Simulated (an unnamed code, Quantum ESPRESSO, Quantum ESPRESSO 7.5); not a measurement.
# Ballistic transmission: C6 chain between two C chains

Wanted: the transmission near the Fermi level and the conductance of this junction: C6 chain between two C chains.

Method: plane-wave DFT, PBE, GBRV ultrasoft pseudopotentials (cross-check by the unnamed code with PAW datasets), in Quantum ESPRESSO 7.5.

## 1. The structure

The cell holds 18 atoms: 18 C. Cell: a = 7.500 Å, b = 7.500 Å, c = 23.010 Å, α = 90.0°, β = 90.0°, γ = 90.0°. Regions: left lead, 6 atoms (6 C); channel, 6 atoms (6 C); right lead, 6 atoms (6 C). Vacuum lies along a and b. The structure is stacked along c, and the current runs across the ab planes.

## 2. Ground state

One periodic cell holds a stretch of lead, the junction and more lead; the atoms stay as built.

File scf.in:

```
&control
  prefix = 'scf'
  outdir = './out'
  pseudo_dir = './pseudo'
  calculation = 'scf'
  tprnfor = .true.
/
&system
  ibrav = 0
  nat = 18
  ntyp = 1
  ecutwfc = 34
  ecutrho = 170
  occupations = 'smearing'
  smearing = 'mv'
  degauss = 0.01
/
&electrons
  conv_thr = 1e-07
  mixing_beta = 0.25
  electron_maxstep = 120
  mixing_mode = 'local-TF'
/
ATOMIC_SPECIES
  C   12.0110  c_pbe_v1.2.uspp.F.UPF
CELL_PARAMETERS angstrom
  7.50000000000000 0.00000000000000 0.00000000000000
  0.00000000000000 7.50000000000000 0.00000000000000
  0.00000000000000 0.00000000000000 23.01000000000000
ATOMIC_POSITIONS crystal
  C   0.500000000000 0.500000000000 0.000000000000
  C   0.500000000000 0.500000000000 0.055627987831
  C   0.500000000000 0.500000000000 0.111255975663
  C   0.500000000000 0.500000000000 0.166883963494
  C   0.500000000000 0.500000000000 0.222511951326
  C   0.500000000000 0.500000000000 0.278139939157
  C   0.500000000000 0.500000000000 0.333767926988
  C   0.500000000000 0.500000000000 0.387222946545
  C   0.500000000000 0.500000000000 0.445458496306
  C   0.500000000000 0.500000000000 0.498913515863
  C   0.500000000000 0.500000000000 0.557149065624
  C   0.500000000000 0.500000000000 0.610604085180
  C   0.500000000000 0.500000000000 0.666232073012
  C   0.500000000000 0.500000000000 0.721860060843
  C   0.500000000000 0.500000000000 0.777488048674
  C   0.500000000000 0.500000000000 0.833116036506
  C   0.500000000000 0.500000000000 0.888744024337
  C   0.500000000000 0.500000000000 0.944372012169
K_POINTS automatic
  1 1 3 0 0 0
```

The run is started by

```console
> OMP_NUM_THREADS=1 mpirun -n 2 pw.x -nk 1 -in scf.in > scf.out
```

Output:

```text
Program PWSCF v.7.5 starts
[citation notice left out]

     Parallel version (MPI & OpenMP), running on       2 processor cores
     Number of MPI processes:                 2
     Threads/MPI process:                     1

     MPI processes distributed on     1 nodes
[...]
Current dimensions of program PWSCF are:
     Max number of different atomic species (ntypx) = 10
     Max number of k-points (npk) =  40000
     Max angular momentum in pseudopotentials (lmaxx) =  4
     Message from routine setup:
     using ibrav=0 with symmetry is DISCOURAGED, use correct ibrav instead

     R & G space division:  proc/nbgrp/npool/nimage =       2
     Subspace diagonalization in iterative solution of the eigenvalue problem:
     a serial algorithm will be used

     Parallelization info
     --------------------
     sticks:   dense  smooth     PW     G-vecs:    dense   smooth      PW
     Min        1354    1088    276               163454   117000   15028
     Max        1355    1089    277               163467   117009   15037
     Sum        2709    2177    553               326921   234009   30065

     Using Slab Decomposition

     bravais-lattice index     =            0
     lattice parameter (alat)  =      14.1729  a.u.
     unit-cell volume          =    8734.4537 (a.u.)^3
     number of atoms/cell      =           18
     number of atomic types    =            1
     number of electrons       =        72.00
     number of Kohn-Sham states=           43
     kinetic-energy cutoff     =      34.0000  Ry
     charge density cutoff     =     170.0000  Ry
     scf convergence threshold =      1.0E-07
     mixing beta               =       0.2500
     number of iterations used =            8  local-TF  mixing
     Exchange-correlation= SLA  PW   PBE  PBE
                           (   1   4   3   4   0   0   0)

     celldm(1)=  14.172946  celldm(2)=   0.000000  celldm(3)=   0.000000
     celldm(4)=   0.000000  celldm(5)=   0.000000  celldm(6)=   0.000000

     crystal axes: (cart. coord. in units of alat)
               a(1) = (   1.000000   0.000000   0.000000 )
               a(2) = (   0.000000   1.000000   0.000000 )
               a(3) = (   0.000000   0.000000   3.068000 )

     reciprocal axes: (cart. coord. in units 2 pi/alat)
               b(1) = (  1.000000  0.000000  0.000000 )
               b(2) = (  0.000000  1.000000  0.000000 )
               b(3) = (  0.000000  0.000000  0.325945 )

     PseudoPot. # 1 for C  read from file:
     ./pseudo/c_pbe_v1.2.uspp.F.UPF
     Pseudo is Ultrasoft + core correction, Zval =  4.0
     Generated by new atomic code, or converted to UPF format
     Using radial grid of  721 points,  4 beta functions with:
                l(1) =   0
                l(2) =   0
                l(3) =   1
                l(4) =   1
     Q(r) pseudized with  8 coefficients,  rinner =    1.100   1.100   1.100

     atomic species   valence    mass     pseudopotential
     C                 4.00    12.01100     C ( 1.00)

      8 Sym. Ops. (no inversion) found

   Cartesian axes

     site n.     atom                  positions (alat units)
         1        C      tau(   1) = (   0.5000000   0.5000000   0.0000000  )
         2        C      tau(   2) = (   0.5000000   0.5000000   0.1706667  )
         3        C      tau(   3) = (   0.5000000   0.5000000   0.3413333  )
         4        C      tau(   4) = (   0.5000000   0.5000000   0.5120000  )
         5        C      tau(   5) = (   0.5000000   0.5000000   0.6826667  )
         6        C      tau(   6) = (   0.5000000   0.5000000   0.8533333  )
         7        C      tau(   7) = (   0.5000000   0.5000000   1.0240000  )
         8        C      tau(   8) = (   0.5000000   0.5000000   1.1880000  )
         9        C      tau(   9) = (   0.5000000   0.5000000   1.3666667  )
        10        C      tau(  10) = (   0.5000000   0.5000000   1.5306667  )
        11        C      tau(  11) = (   0.5000000   0.5000000   1.7093333  )
        12        C      tau(  12) = (   0.5000000   0.5000000   1.8733333  )
        13        C      tau(  13) = (   0.5000000   0.5000000   2.0440000  )
        14        C      tau(  14) = (   0.5000000   0.5000000   2.2146667  )
        15        C      tau(  15) = (   0.5000000   0.5000000   2.3853333  )
        16        C      tau(  16) = (   0.5000000   0.5000000   2.5560000  )
        17        C      tau(  17) = (   0.5000000   0.5000000   2.7266667  )
        18        C      tau(  18) = (   0.5000000   0.5000000   2.8973333  )

     number of k points=     2  Marzari-Vanderbilt smearing, width (Ry)=  0.0100
                       cart. coord. in units 2pi/alat
        k(    1) = (   0.0000000   0.0000000   0.0000000), wk =   0.6666667
        k(    2) = (   0.0000000   0.0000000   0.1086484), wk =   1.3333333

     Dense  grid:   326921 G-vectors     FFT dimensions: (  60,  60, 192)

     Smooth grid:   234009 G-vectors     FFT dimensions: (  54,  54, 162)

     Estimated max dynamical RAM per process >     390.75 MB

     Estimated total dynamical RAM >     781.50 MB

     Initial potential from superposition of free atoms

     starting charge      71.9993, renormalised to      72.0000

     negative rho (up, down):  1.092E-05 0.000E+00
     Starting wfcs are   72 randomized atomic wfcs

     total cpu time spent up to now is        2.2 secs

     per-process dynamical memory:   133.2 Mb

     Self-consistent Calculation

     iteration #  1     ecut=    34.00 Ry     beta= 0.25
     Davidson diagonalization with overlap
     ethr =  1.00E-02,  avg # of iterations =  2.0

     negative rho (up, down):  3.749E-08 0.000E+00

     total cpu time spent up to now is        6.9 secs

     total energy              =    -206.30415301 Ry
     estimated scf accuracy    <       2.35349257 Ry

     iteration #  2     ecut=    34.00 Ry     beta= 0.25
[...]
total energy              =    -205.15311564 Ry
     estimated scf accuracy    <       1.75967138 Ry

     iteration #  3     ecut=    34.00 Ry     beta= 0.25
[...]
total energy              =    -205.53437718 Ry
     estimated scf accuracy    <       0.23391559 Ry

     iteration #  4     ecut=    34.00 Ry     beta= 0.25
[...]
total energy              =    -205.48650852 Ry
     estimated scf accuracy    <       0.19088163 Ry

     iteration #  5     ecut=    34.00 Ry     beta= 0.25
[...]
total energy              =    -205.50687532 Ry
     estimated scf accuracy    <       0.02200087 Ry

     iteration #  6     ecut=    34.00 Ry     beta= 0.25
[...]
total energy              =    -205.50895506 Ry
     estimated scf accuracy    <       0.01877485 Ry

     iteration #  7     ecut=    34.00 Ry     beta= 0.25
[...]
negative rho (up, down):  4.508E-07 0.000E+00

[...]
total energy              =    -205.51024884 Ry
     estimated scf accuracy    <       0.00963783 Ry

     iteration #  8     ecut=    34.00 Ry     beta= 0.25
[...]
negative rho (up, down):  3.471E-04 0.000E+00

[...]
total energy              =    -205.51041625 Ry
     estimated scf accuracy    <       0.00508758 Ry

     iteration #  9     ecut=    34.00 Ry     beta= 0.25
[...]
negative rho (up, down):  3.867E-03 0.000E+00

[...]
total energy              =    -205.51125626 Ry
     estimated scf accuracy    <       0.00030747 Ry

     iteration # 10     ecut=    34.00 Ry     beta= 0.25
[...]
negative rho (up, down):  2.306E-03 0.000E+00

[...]
total energy              =    -205.51146112 Ry
     estimated scf accuracy    <       0.00006743 Ry

     iteration # 11     ecut=    34.00 Ry     beta= 0.25
[...]
negative rho (up, down):  1.497E-03 0.000E+00

[...]
total energy              =    -205.51169966 Ry
     estimated scf accuracy    <       0.00002888 Ry

     iteration # 12     ecut=    34.00 Ry     beta= 0.25
[...]
negative rho (up, down):  1.400E-03 0.000E+00

[...]
total energy              =    -205.51170461 Ry
     estimated scf accuracy    <       0.00000120 Ry

     iteration # 13     ecut=    34.00 Ry     beta= 0.25
[...]
negative rho (up, down):  1.403E-03 0.000E+00

[...]
total energy              =    -205.51170523 Ry
     estimated scf accuracy    <       0.00000087 Ry

     iteration # 14     ecut=    34.00 Ry     beta= 0.25
[...]
negative rho (up, down):  1.504E-03 0.000E+00

[...]
total energy              =    -205.51170544 Ry
     estimated scf accuracy    <       0.00000018 Ry

     iteration # 15     ecut=    34.00 Ry     beta= 0.25
[...]
negative rho (up, down):  1.503E-03 0.000E+00

[...]
total energy              =    -205.51170562 Ry
     estimated scf accuracy    <       0.00000012 Ry

     iteration # 16     ecut=    34.00 Ry     beta= 0.25
[...]
negative rho (up, down):  1.495E-03 0.000E+00

[...]
total energy              =    -205.51170567 Ry
     estimated scf accuracy    <       0.00000015 Ry

     iteration # 17     ecut=    34.00 Ry     beta= 0.25
[...]
negative rho (up, down):  1.472E-03 0.000E+00

[...]
End of self-consistent calculation

          k = 0.0000 0.0000 0.0000 ( 29297 PWs)   bands (ev):

   -20.0657 -19.9176 -19.8940 -19.4645 -19.3983 -18.7078 -18.6488 -17.7677
   -17.5546 -16.5834 -16.3490 -15.2377 -15.1577 -14.0699 -14.0041 -13.1900
   -13.1562 -12.8498  -9.1448  -9.1448  -8.8877  -8.8877  -8.8651  -8.8651
    -8.1072  -8.1072  -8.0391  -8.0391  -6.7807  -6.7807  -6.7178  -6.7178
    -5.0299  -5.0299  -4.7742  -4.7742  -2.7034  -2.7034  -2.4059  -2.4059
     0.1603   0.1604   0.2474

          k = 0.0000 0.0000 0.1086 ( 29213 PWs)   bands (ev):

   -20.0490 -19.9929 -19.7863 -19.6202 -19.2085 -18.9578 -18.3812 -18.0206
   -17.2814 -16.8767 -16.0489 -15.6010 -14.7920 -14.4037 -13.7051 -13.4092
   -12.9957 -12.8867  -9.1159  -9.1159  -9.0240  -9.0240  -8.6708  -8.6708
    -8.3980  -8.3980  -7.6883  -7.6883  -7.2475  -7.2475  -6.2010  -6.2010
    -5.5716  -5.5716  -4.1858  -4.1858  -3.3754  -3.3754  -1.6795  -1.6795
    -0.7436  -0.7436   1.1917

     the Fermi energy is    -3.6903 ev

     WARNING: integrated charge=    72.00028996, expected=    72.00000000

!    total energy              =    -205.51170573 Ry
     estimated scf accuracy    <       0.00000005 Ry
     smearing contrib. (-TS)   =       0.00000218 Ry
     internal energy E=F+TS    =    -205.51170791 Ry

     The total energy is F=E-TS. E is the sum of the following terms:
     one-electron contribution =    -463.77921240 Ry
     hartree contribution      =     240.19448227 Ry
     xc contribution           =     -63.81409683 Ry
     ewald contribution        =      81.88711905 Ry

     convergence has been achieved in  17 iterations

     negative rho (up, down):  1.472E-03 0.000E+00

     Forces acting on atoms (cartesian axes, Ry/au):

     atom    1 type  1   force =     0.00000000    0.00000000    0.03928832
     atom    2 type  1   force =     0.00000000    0.00000000   -0.04063727
     atom    3 type  1   force =     0.00000000    0.00000000    0.04383208
     atom    4 type  1   force =     0.00000000    0.00000000   -0.04980736
     atom    5 type  1   force =     0.00000000    0.00000000    0.06041618
     atom    6 type  1   force =     0.00000000    0.00000000   -0.08040844
     atom    7 type  1   force =     0.00000000    0.00000000   -0.06021085
     atom    8 type  1   force =     0.00000000    0.00000000    0.18682677
     atom    9 type  1   force =     0.00000000    0.00000000   -0.17031583
     atom   10 type  1   force =     0.00000000    0.00000000    0.17045041
     atom   11 type  1   force =     0.00000000    0.00000000   -0.18688557
     atom   12 type  1   force =     0.00000000    0.00000000    0.06003705
     atom   13 type  1   force =     0.00000000    0.00000000    0.08041492
     atom   14 type  1   force =     0.00000000    0.00000000   -0.06027235
     atom   15 type  1   force =     0.00000000    0.00000000    0.04970649
     atom   16 type  1   force =     0.00000000    0.00000000   -0.04386608
     atom   17 type  1   force =     0.00000000    0.00000000    0.04078906
     atom   18 type  1   force =     0.00000000    0.00000000   -0.03935753

     Total force =     0.412966     Total SCF correction =     0.000251

[...]
=------------------------------------------------------------------------------=
   JOB DONE.
=------------------------------------------------------------------------------=
```

It took 69 s on 2 MPI ranks of Arm Neoverse V1, shared host; peak memory 0.76 GiB.

Numbers from this step:

```
free energy  : -2796.1292 eV
Fermi energy : -3.690 eV
```

The program's own clock; routines nest. Time by routine:

```
     routine  wall time (s)  calls
       PWSCF          68.28      1
   electrons          64.98      1
     c_bands          39.96     17
     cegterg          39.26     34
       h_psi          30.59     99
        fftw          27.43   8754
    vloc_psi          24.14     99
     mix_rho          10.99     17
    sum_band           9.13     17
        ffts           7.19   1547
      calbec           4.77    141
h_psi:calbec           3.19     99
  add_vuspsi           3.18     99
       s_psi           3.17     99
```

The run needed 17 iterations to bring the estimated error under 1e-07 Ry; the largest force on any atom, held or free, is 4.81 eV/Å.

(Part 1 of 4 ends here.)

[Logs are printed without paths, hosts, clocks, repeated set-up lines and the standing remarks that a program may print on its own settings, such as how far it seeks lower states.]

[Hosts, paths, dates, database ids (printed as entryN), source tags and the programs' standing remarks are cut or masked in the printed files.]

[Maps of the electrostatic potential energy from the unnamed code leave out the sawtooth potential of an applied field or a dipole correction, so their vacuum need not be flat; planar profiles and work functions include it.]
